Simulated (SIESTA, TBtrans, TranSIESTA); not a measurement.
# Pd(111) with the stacking steps -: electron transport, first of a series, part 3 of 4

Aim: the trend of the conductance over a series that starts from Pd(111) with the stacking steps -. The current runs along the third cell vector; the first and last atoms are layers of the leads.

SIESTA 5.4.2, TranSIESTA 5.4.2 and TBtrans 5.4.2; PBE, numerical atomic orbitals (DZP), PseudoDojo norm-conserving files converted to PSML; Green functions with half-infinite leads (the session's first sound run).

So far, conductance (G₀): step 4 (T(E) at 0 V, 14 atoms, case reversed stacking steps 1) 0.849; step 6 (16 atoms, case reversed stacking steps 2) 0.928. Also open channels of the lead: step 4 1.39.

In doubt: a PseudoDojo file used here is known to give poor structures and forces, which bears on pressures, cells, forces and phonons.

**8. T(E) at 0 V, 15 atoms, case reversed stacking steps 3**

This step: PBE, numerical atomic orbitals (DZP), PseudoDojo norm-conserving files converted to PSML; open system by non-equilibrium Green functions (TBtrans 5.4.2).

TBT.fdf

```
TS.Voltage 0 eV
%block TBT.k
  18 0 0 0.0
  0 18 0 0.0
  0 0 1 0.0
%endblock TBT.k
%block TBT.Contour.line
  from -1.02 eV to 1.02 eV
  delta 0.04 eV
  method mid-rule
%endblock TBT.Contour.line
TBT.T.Bulk true
TBT.DOS.Gf true
TBT.T.Eig 0
TBT.Elecs.Eta 0.0001 eV
%include DEV.fdf
```

Command:

```sh
$ OMP_NUM_THREADS=1 mpirun -n 4 tbtrans TBT.fdf > s2.tbt0.out
```

What it wrote:

```text
[set-up: chosen lines alone; mixer, timer, moment and ruler lines and repeats of a warning are left out throughout]
                           *  WELCOME TO TBtrans  *
reinit: Reading from file TBT.fdf
reinit: System Label: DEV
tbt: Number of transport k-points = 164
tbt: Electronic temperature (reference)             =  300.0000 K
tbt: No applied bias
tbt:           >> Electrodes <<
tbt: >> Left
tbt:   Chemical shift                               =    0.000000 eV
tbt:   Electronic temperature                       =  300.000000 K
[...]
tbt:   Electronic temperature                       =  300.000000 K
tbt:   Electrode self-energy imaginary Eta          =  0.1000E-03 eV
ts:              >> TBtrans contour <<
 Left principal cell is perfect!
 Right principal cell is perfect!
Region (9): [A]-device
  [ 4 -- 12 ]
  [ 1 -- 3 ]
  [ 4 -- 6 ]
  [ 13 -- 15 ]
  [ 10 -- 12 ]
Region (4): [TRI] device region
tbt: [memory] sum of electrode and sparse: 5.791 MB
tbt: Estimated file size of DEV.TBT.nc: 9.199 MB
[...]
Currents (ensure entire Fermi function window):
Left -> Right, V [V] / I [A]:  0.00000     V /  0.00000     A
Left -> Right, V [V] / P [W]:  0.00000     V /  0.00000     W
```

It took 59 s on 4 MPI ranks of Arm Neoverse V1, shared host; peak memory 0.19 GiB.

One spin. Transmission against energy, zero at the Fermi level:

energy (eV), transmission and a bar from the least value:
```
   -1.000       1.33 #######################
   -0.960       1.33 #######################
   -0.880       1.36 ########################
   -0.840       1.39 #########################
   -0.800       1.44 ##########################
   -0.720       1.57 ##############################
   -0.680       1.58 ##############################
   -0.640       1.49 ############################
   -0.560       1.48 ###########################
   -0.520       1.48 ###########################
   -0.440       1.52 ############################
   -0.400       1.54 #############################
   -0.360       1.53 #############################
   -0.280       1.54 #############################
   -0.240       1.50 ############################
   -0.200       1.46 ###########################
   -0.120       1.25 #####################
   -0.080       1.24 #####################
   -0.040       1.02 ###############
    0.000       0.86 ###########
    0.040       0.67 ######
    0.080       0.61 #####
    0.120       0.56 ###
    0.200       0.44 
    0.240       0.44 
    0.280       0.45 
    0.360       0.46 #
    0.400       0.46 #
    0.440       0.47 #
    0.520       0.48 #
    0.560       0.48 #
    0.640       0.50 ##
    0.680       0.50 ##
    0.720       0.50 ##
    0.800       0.51 ##
    0.840       0.51 ##
    0.880       0.51 ##
    0.960       0.53 ##
    1.000       0.53 ###
```

The conductance is 0.865 G0, 1.8 % over that of the case reversed stacking steps 1. Per area that is a resistance of 0.00100 Ω µm², or 0.376 fΩ m² once the contact resistance of the lead's 1.383 channels (thermal mean) is taken off.

**9. The junction at zero bias, 17 atoms, case reversed stacking steps 4**

This step: PBE, numerical atomic orbitals (DZP), PseudoDojo norm-conserving files converted to PSML; open system by non-equilibrium Green functions (TranSIESTA 5.4.2).

System of this step: Pd(111) with the stacking steps - - - -. The cell holds 17 atoms: 17 Pd. Its edges and angles: a = 2.786 Å, b = 2.786 Å, c = 38.671 Å, α = 90.0°, β = 90.0°, γ = 60.0°. Regions: left electrode layer, 3 atoms (3 Pd); scattering region, 11 atoms (11 Pd); right electrode layer, 3 atoms (3 Pd). The structure's axis is c.

Changed here: reversed stacking steps 4.

DEV.fdf

```
SystemLabel DEV
NumberOfAtoms 17
NumberOfSpecies 1
%block ChemicalSpeciesLabel
  1 46 Pd
%endblock ChemicalSpeciesLabel
LatticeConstant 1.0 Ang
%block LatticeVectors
  2.786001 0.000000 0.000000
  1.393000 2.412747 0.000000
  0.000000 0.000000 38.670921
%endblock LatticeVectors
AtomicCoordinatesFormat Ang
%block AtomicCoordinatesAndAtomicSpecies
  0.000000 0.000000 1.137380 1
  1.393000 0.804249 3.412140 1
  2.786001 1.608498 5.686900 1
  0.000000 0.000000 7.961660 1
  1.393000 0.804249 10.236420 1
  2.786001 1.608498 12.511180 1
  1.393000 0.804249 14.785940 1
  0.000000 0.000000 17.060700 1
  2.786001 1.608498 19.335461 1
  1.393000 0.804249 21.610221 1
  2.786001 1.608498 23.884981 1
  0.000000 0.000000 26.159741 1
  1.393000 0.804249 28.434501 1
  2.786001 1.608498 30.709261 1
  0.000000 0.000000 32.984021 1
  1.393000 0.804249 35.258781 1
  2.786001 1.608498 37.533541 1
%endblock AtomicCoordinatesAndAtomicSpecies
XC.Functional GGA
XC.Authors PBE
PAO.BasisSize DZP
PAO.EnergyShift 0.01 Ry
PAO.SplitNorm 0.15
Mesh.Cutoff 300 Ry
ElectronicTemperature 300 K
Spin non-polarized
MaxSCFIterations 200
SCF.MustConverge true
SCF.DM.Tolerance 0.002
SCF.H.Tolerance 0.03 eV
TS.SCF.DM.Tolerance 0.0001
TS.SCF.H.Tolerance 2.205e-04 Ry
SCF.Mixer.Method Pulay
SCF.Mixer.Weight 0.05
SCF.Mixer.History 10
WriteMullikenPop 1
%block kgrid.MonkhorstPack
  10 0 0 0.0
  0 10 0 0.0
  0 0 2 0.0
%endblock kgrid.MonkhorstPack
%block TS.Elecs
  Left
  Right
%endblock TS.Elecs
%block TS.Elec.Left
  HS ELEC.TSHS
  DM-init bulk
  chemical-potential Left
  semi-inf-direction -A3
  electrode-position 1
  bulk true
  Eta 0.0001 eV
  Out-of-core true
  tbt.Out-of-core false
%endblock TS.Elec.Left
%block TS.Elec.Right
  HS ELEC.TSHS
  DM-init bulk
  chemical-potential Right
  semi-inf-direction +A3
  electrode-position end -1
  bulk true
  Eta 0.0001 eV
  Out-of-core true
  tbt.Out-of-core false
%endblock TS.Elec.Right
%block TS.ChemPots
  Left
  Right
%endblock TS.ChemPots
%block TS.ChemPot.Left
  mu V/2
  contour.eq
    begin
      C-Left
      T-Left
    end
%endblock TS.ChemPot.Left
%block TS.Contour.C-Left
  part circle
  from -110.0 eV + V/2 to -10 kT + V/2
  points 40
  method g-legendre
%endblock TS.Contour.C-Left
%block TS.Contour.T-Left
  part tail
  from prev to inf
  points 10
  method g-fermi
%endblock TS.Contour.T-Left
%block TS.ChemPot.Right
  mu -V/2
  contour.eq
    begin
      C-Right
      T-Right
    end
%endblock TS.ChemPot.Right
%block TS.Contour.C-Right
  part circle
  from -110.0 eV - V/2 to -10 kT - V/2
  points 40
  method g-legendre
%endblock TS.Contour.C-Right
%block TS.Contour.T-Right
  part tail
  from prev to inf
  points 10
  method g-fermi
%endblock TS.Contour.T-Right
TS.Elecs.Neglect.Principal true
TS.Contours.Eq.Pole 2.5 eV
%block TS.Contours.nEq
  neq
%endblock TS.Contours.nEq
%block TS.Contour.nEq.neq
  part line
  from -|V|/2 - 5 kT to |V|/2 + 5 kT
  delta 0.02 eV
  method mid-rule
%endblock TS.Contour.nEq.neq
Diag.ParallelOverK true
SaveElectrostaticPotential true
DM.UseSaveDM true
SolutionMethod transiesta
TS.Voltage 0 eV
TS.SCF.dQ.Converge false
TS.Contours.nEq.Eta 0.005 eV
```

Command:

```sh
$ OMP_NUM_THREADS=1 mpirun -n 4 siesta DEV.fdf > s3.scf0.out
```

What it wrote:

```text
[...]
initatomlists: Number of atoms, orbitals, and projectors:     17   323   306
siesta: k-grid: Number of k-points = 116
ts: Voltage                                         =    0.0000 Volts
Attempting to read DM, EDM from TSDE file... Failed...
Attempting to read DM from file... Failed...
InitMesh: MESH = 30 x 30 x 432 = 388800
[...]
iscf     Eharris(eV)        E_KS(eV)     FreeEng(eV)     dDmax    Ef(eV) dHmax(eV)
[...]
ts-scf:   46   -70267.332182   -70267.338380   -70267.338380  0.000354 -5.827102  0.004188
[...]
ts-scf:   48   -70267.334593   -70267.338643   -70267.338643  0.000279 -5.827102  0.006264
ts-q:   197.576    53.576     0.424    53.576     0.425  0.815E-03
ts-scf:   49   -70267.349234   -70267.343916   -70267.343916  0.000084 -5.827102  0.001386
[...]
SCF Convergence by DM+H criterion
max |DM_out - DM_in|         :     0.0000839694
max |H_out - H_in|      (eV) :     0.0013856922
     Q(TS) - Q(dev)          :     0.0008152925
SCF cycle converged after 49 iterations
Total charge                  [Q]  :    306.00082
Excess charge                [dQ]  :  8.15292E-04
siesta:         Total =  -62659.607377
siesta:         Fermi =      -5.827102
Job completed
```

It took 8.8 min on 4 MPI ranks; peak memory 1 GiB.

The open region is not held to a fixed charge; it ends 8.1e-4 electron over neutrality, which is small.

**10. T(E) at 0 V, 17 atoms, case reversed stacking steps 4**

This step: PBE, numerical atomic orbitals (DZP), PseudoDojo norm-conserving files converted to PSML; open system by non-equilibrium Green functions (TBtrans 5.4.2).

TBT.fdf is that of step 8.

Command:

```sh
$ OMP_NUM_THREADS=1 mpirun -n 4 tbtrans TBT.fdf > s3.tbt0.out
```

What it wrote:

```text
[set-up: chosen lines alone; mixer, timer, moment and ruler lines and repeats of a warning are left out throughout]
                           *  WELCOME TO TBtrans  *
reinit: Reading from file TBT.fdf
reinit: System Label: DEV
tbt: Number of transport k-points = 164
tbt: Electronic temperature (reference)             =  300.0000 K
tbt: No applied bias
tbt:           >> Electrodes <<
tbt: >> Left
tbt:   Chemical shift                               =    0.000000 eV
tbt:   Electronic temperature                       =  300.000000 K
[...]
tbt:   Electronic temperature                       =  300.000000 K
tbt:   Electrode self-energy imaginary Eta          =  0.1000E-03 eV
ts:              >> TBtrans contour <<
 Left principal cell is perfect!
 Right principal cell is perfect!
Region (11): [A]-device
  [ 4 -- 14 ]
  [ 1 -- 3 ]
  [ 4 -- 6 ]
  [ 15 -- 17 ]
  [ 12 -- 14 ]
Region (5): [TRI] device region
tbt: [memory] sum of electrode and sparse: 6.410 MB
tbt: Estimated file size of DEV.TBT.nc: 10.411 MB
[...]
Currents (ensure entire Fermi function window):
Left -> Right, V [V] / I [A]:  0.00000     V /  0.00000     A
Left -> Right, V [V] / P [W]:  0.00000     V /  0.00000     W
```

It took 63 s on 4 MPI ranks; peak memory 0.19 GiB.

One spin. The transmission by energy, zero at the Fermi level:

```csv
energy (eV),transmission
-1.000,1.36
-0.960,1.30
-0.880,1.31
-0.840,1.30
-0.800,1.36
-0.720,1.49
-0.680,1.45
-0.640,1.50
-0.560,1.56
-0.520,1.56
-0.440,1.55
-0.400,1.55
-0.360,1.53
-0.280,1.67
-0.240,1.67
-0.200,1.55
-0.120,1.16
-0.080,1.02
-0.040,1.05
0.000,0.841
0.040,0.731
0.080,0.595
0.120,0.543
0.200,0.448
0.240,0.446
0.280,0.441
0.360,0.451
0.400,0.440
0.440,0.449
0.520,0.476
0.560,0.496
0.640,0.505
0.680,0.505
0.720,0.505
0.800,0.506
0.840,0.510
0.880,0.516
0.960,0.529
1.000,0.536
```

The conductance is 0.858 G0, 1.0 % over that of the case reversed stacking steps 1. Per area that is a resistance of 0.00101 Ω µm², or 0.384 fΩ m² once the contact resistance of the lead's 1.383 channels (thermal mean) is taken off.

**11. Self-consistent junction, 0 V, 19 atoms, case reversed stacking steps 5**

This step: PBE, numerical atomic orbitals (DZP), PseudoDojo norm-conserving files converted to PSML; open system by non-equilibrium Green functions (TranSIESTA 5.4.2).

System of this step: Pd(111) with the stacking steps - - - - -. The cell holds 19 atoms: 19 Pd. Its edges and angles: a = 2.786 Å, b = 2.786 Å, c = 43.220 Å, α = 90.0°, β = 90.0°, γ = 60.0°. Regions: left electrode layer, 3 atoms (3 Pd); scattering region, 13 atoms (13 Pd); right electrode layer, 3 atoms (3 Pd). The structure's axis is c.

Changed here: reversed stacking steps 5.

Edit DEV.fdf of step 9 so:

```diff
@@ -1,3 +1,3 @@
 SystemLabel DEV
-NumberOfAtoms 17
+NumberOfAtoms 19
 NumberOfSpecies 1
@@ -10,3 +10,3 @@
   1.393000 2.412747 0.000000
-  0.000000 0.000000 38.670921
+  0.000000 0.000000 43.220441
 %endblock LatticeVectors
@@ -24,9 +24,11 @@
   1.393000 0.804249 21.610221 1
-  2.786001 1.608498 23.884981 1
-  0.000000 0.000000 26.159741 1
-  1.393000 0.804249 28.434501 1
-  2.786001 1.608498 30.709261 1
-  0.000000 0.000000 32.984021 1
-  1.393000 0.804249 35.258781 1
-  2.786001 1.608498 37.533541 1
+  0.000000 0.000000 23.884981 1
+  1.393000 0.804249 26.159741 1
+  2.786001 1.608498 28.434501 1
+  0.000000 0.000000 30.709261 1
+  1.393000 0.804249 32.984021 1
+  2.786001 1.608498 35.258781 1
+  0.000000 0.000000 37.533541 1
+  1.393000 0.804249 39.808301 1
+  2.786001 1.608498 42.083061 1
 %endblock AtomicCoordinatesAndAtomicSpecies
```

Command:

```sh
$ OMP_NUM_THREADS=1 mpirun -n 4 siesta DEV.fdf > s4.scf0.out
```

What it wrote:

```text
[...]
initatomlists: Number of atoms, orbitals, and projectors:     19   361   342
siesta: k-grid: Number of k-points = 116
ts: Voltage                                         =    0.0000 Volts
Attempting to read DM, EDM from TSDE file... Failed...
Attempting to read DM from file... Failed...
InitMesh: MESH = 30 x 30 x 480 = 432000
[...]
iscf     Eharris(eV)        E_KS(eV)     FreeEng(eV)     dDmax    Ef(eV) dHmax(eV)
[...]
ts-scf:   53   -77639.060381   -77639.059943   -77639.059943  0.000196 -5.831518  0.006250
[...]
ts-scf:   55   -77639.050893   -77639.052832   -77639.052832  0.000204 -5.831518  0.011075
ts-q:   233.575    53.576     0.424    53.576     0.425  0.434E-03
ts-scf:   56   -77639.068487   -77639.060643   -77639.060643  0.000087 -5.831518  0.001926
[...]
SCF Convergence by DM+H criterion
max |DM_out - DM_in|         :     0.0000871034
max |H_out - H_in|      (eV) :     0.0019262240
     Q(TS) - Q(dev)          :     0.0004336036
SCF cycle converged after 56 iterations
Total charge                  [Q]  :    342.00043
Excess charge                [dQ]  :  4.33604E-04
siesta:         Total =  -70031.324104
siesta:         Fermi =      -5.831518
Job completed
```

Wall time 11 min (4 MPI ranks); peak memory 1.1 GiB.

The open region is not held to a fixed charge; it ends 4.3e-4 electron over neutrality, which is small.

**12. Transmission at zero bias, 19 atoms, case reversed stacking steps 5**

This step: PBE, numerical atomic orbitals (DZP), PseudoDojo norm-conserving files converted to PSML; open system by non-equilibrium Green functions (TBtrans 5.4.2).

TBT.fdf is that of step 10.

Command:

```sh
$ OMP_NUM_THREADS=1 mpirun -n 4 tbtrans TBT.fdf > s4.tbt0.out
```

What it wrote:

```text
[set-up: chosen lines alone; mixer, timer, moment and ruler lines and repeats of a warning are left out throughout]
                           *  WELCOME TO TBtrans  *
reinit: Reading from file TBT.fdf
reinit: System Label: DEV
tbt: Number of transport k-points = 164
tbt: Electronic temperature (reference)             =  300.0000 K
tbt: No applied bias
tbt:           >> Electrodes <<
tbt: >> Left
tbt:   Chemical shift                               =    0.000000 eV
tbt:   Electronic temperature                       =  300.000000 K
[...]
tbt:   Electronic temperature                       =  300.000000 K
tbt:   Electrode self-energy imaginary Eta          =  0.1000E-03 eV
ts:              >> TBtrans contour <<
 Left principal cell is perfect!
 Right principal cell is perfect!
Region (13): [A]-device
  [ 4 -- 16 ]
  [ 1 -- 3 ]
  [ 4 -- 6 ]
  [ 17 -- 19 ]
  [ 14 -- 16 ]
Region (5): [TRI] device region
tbt: [memory] sum of electrode and sparse: 7.030 MB
tbt: Estimated file size of DEV.TBT.nc: 11.624 MB
[...]
Currents (ensure entire Fermi function window):
Left -> Right, V [V] / I [A]:  0.00000     V /  0.00000     A
Left -> Right, V [V] / P [W]:  0.00000     V /  0.00000     W
```

Wall time 63 s (4 MPI ranks); peak memory 0.2 GiB.

One spin. Table of transmission by energy, zero at the Fermi level:

```csv
energy (eV),transmission
-1.000,1.30
-0.920,1.33
-0.880,1.37
-0.800,1.43
-0.720,1.49
-0.640,1.39
-0.600,1.51
-0.520,1.50
-0.440,1.58
-0.360,1.54
-0.320,1.56
-0.280,1.67
-0.240,1.63
-0.160,1.41
-0.120,1.25
-0.040,1.01
0.000,0.972
0.040,0.728
0.120,0.551
0.160,0.485
0.240,0.439
0.320,0.425
0.360,0.449
0.440,0.453
0.520,0.507
0.600,0.499
0.640,0.502
0.720,0.507
0.800,0.519
0.880,0.514
0.920,0.519
1.000,0.547
```

The conductance is 0.904 G0, 6.4 % over that of the case reversed stacking steps 1. Per area that is a resistance of 9.6e-4 Ω µm², or 0.333 fΩ m² once the contact resistance of the lead's 1.383 channels (thermal mean) is taken off.

**13. The junction at zero bias, 20 atoms, case reversed stacking steps 7**

This step: PBE, numerical atomic orbitals (DZP), PseudoDojo norm-conserving files converted to PSML; open system by non-equilibrium Green functions (TranSIESTA 5.4.2).

System of this step: Pd(111) with the stacking steps - - - - - - -. The cell holds 20 atoms: 20 Pd. Its edges and angles: a = 2.786 Å, b = 2.786 Å, c = 45.495 Å, α = 90.0°, β = 90.0°, γ = 60.0°. Regions: left electrode layer, 3 atoms (3 Pd); scattering region, 14 atoms (14 Pd); right electrode layer, 3 atoms (3 Pd). The structure's axis is c.

Changed here: reversed stacking steps 7.

Edit DEV.fdf of step 11 so:

```diff
@@ -1,3 +1,3 @@
 SystemLabel DEV
-NumberOfAtoms 19
+NumberOfAtoms 20
 NumberOfSpecies 1
@@ -10,3 +10,3 @@
   1.393000 2.412747 0.000000
-  0.000000 0.000000 43.220441
+  0.000000 0.000000 45.495201
 %endblock LatticeVectors
@@ -25,10 +25,11 @@
   0.000000 0.000000 23.884981 1
-  1.393000 0.804249 26.159741 1
-  2.786001 1.608498 28.434501 1
-  0.000000 0.000000 30.709261 1
-  1.393000 0.804249 32.984021 1
-  2.786001 1.608498 35.258781 1
-  0.000000 0.000000 37.533541 1
-  1.393000 0.804249 39.808301 1
-  2.786001 1.608498 42.083061 1
+  2.786001 1.608498 26.159741 1
+  1.393000 0.804249 28.434501 1
+  2.786001 1.608498 30.709261 1
+  0.000000 0.000000 32.984021 1
+  1.393000 0.804249 35.258781 1
+  2.786001 1.608498 37.533541 1
+  0.000000 0.000000 39.808301 1
+  1.393000 0.804249 42.083061 1
+  2.786001 1.608498 44.357821 1
 %endblock AtomicCoordinatesAndAtomicSpecies
```

Command:

```sh
$ OMP_NUM_THREADS=1 mpirun -n 4 siesta DEV.fdf > s5.scf0.out
```

What it wrote:

```text
[...]
initatomlists: Number of atoms, orbitals, and projectors:     20   380   360
siesta: k-grid: Number of k-points = 116
ts: Voltage                                         =    0.0000 Volts
Attempting to read DM, EDM from TSDE file... Failed...
Attempting to read DM from file... Failed...
InitMesh: MESH = 30 x 30 x 480 = 432000
[...]
iscf     Eharris(eV)        E_KS(eV)     FreeEng(eV)     dDmax    Ef(eV) dHmax(eV)
[...]
ts-scf:   38   -81324.929802   -81324.930123   -81324.930123  0.000147 -5.829960  0.004293
[...]
ts-scf:   40   -81324.922465   -81324.926373   -81324.926373  0.000214 -5.829960  0.003841
ts-q:   251.576    53.576     0.425    53.576     0.425  0.569E-03
ts-scf:   41   -81324.927905   -81324.927130   -81324.927130  0.000043 -5.829960  0.001400
[...]
SCF Convergence by DM+H criterion
max |DM_out - DM_in|         :     0.0000430960
max |H_out - H_in|      (eV) :     0.0013997399
     Q(TS) - Q(dev)          :     0.0005685583
SCF cycle converged after 41 iterations
Total charge                  [Q]  :    360.00057
Excess charge                [dQ]  :  5.68558E-04
siesta:         Total =  -73717.190591
siesta:         Fermi =      -5.829960
Job completed
```

It took 9.7 min on 4 MPI ranks; peak memory 1.1 GiB.

The open region is not held to a fixed charge; it ends 5.7e-4 electron over neutrality, which is small.

(Part 3 of 4 ends here.)

[Logs are printed without paths, hosts, clocks, repeated set-up lines and the standing remarks that a program may print on its own settings, such as how far it seeks lower states.]

[Hosts, paths, dates, database ids (printed as entryN), source tags and the programs' standing remarks are cut or masked in the printed files.]

[The hand estimate by Mott's formula is printed only where it lies within 25 % of the full integral.]
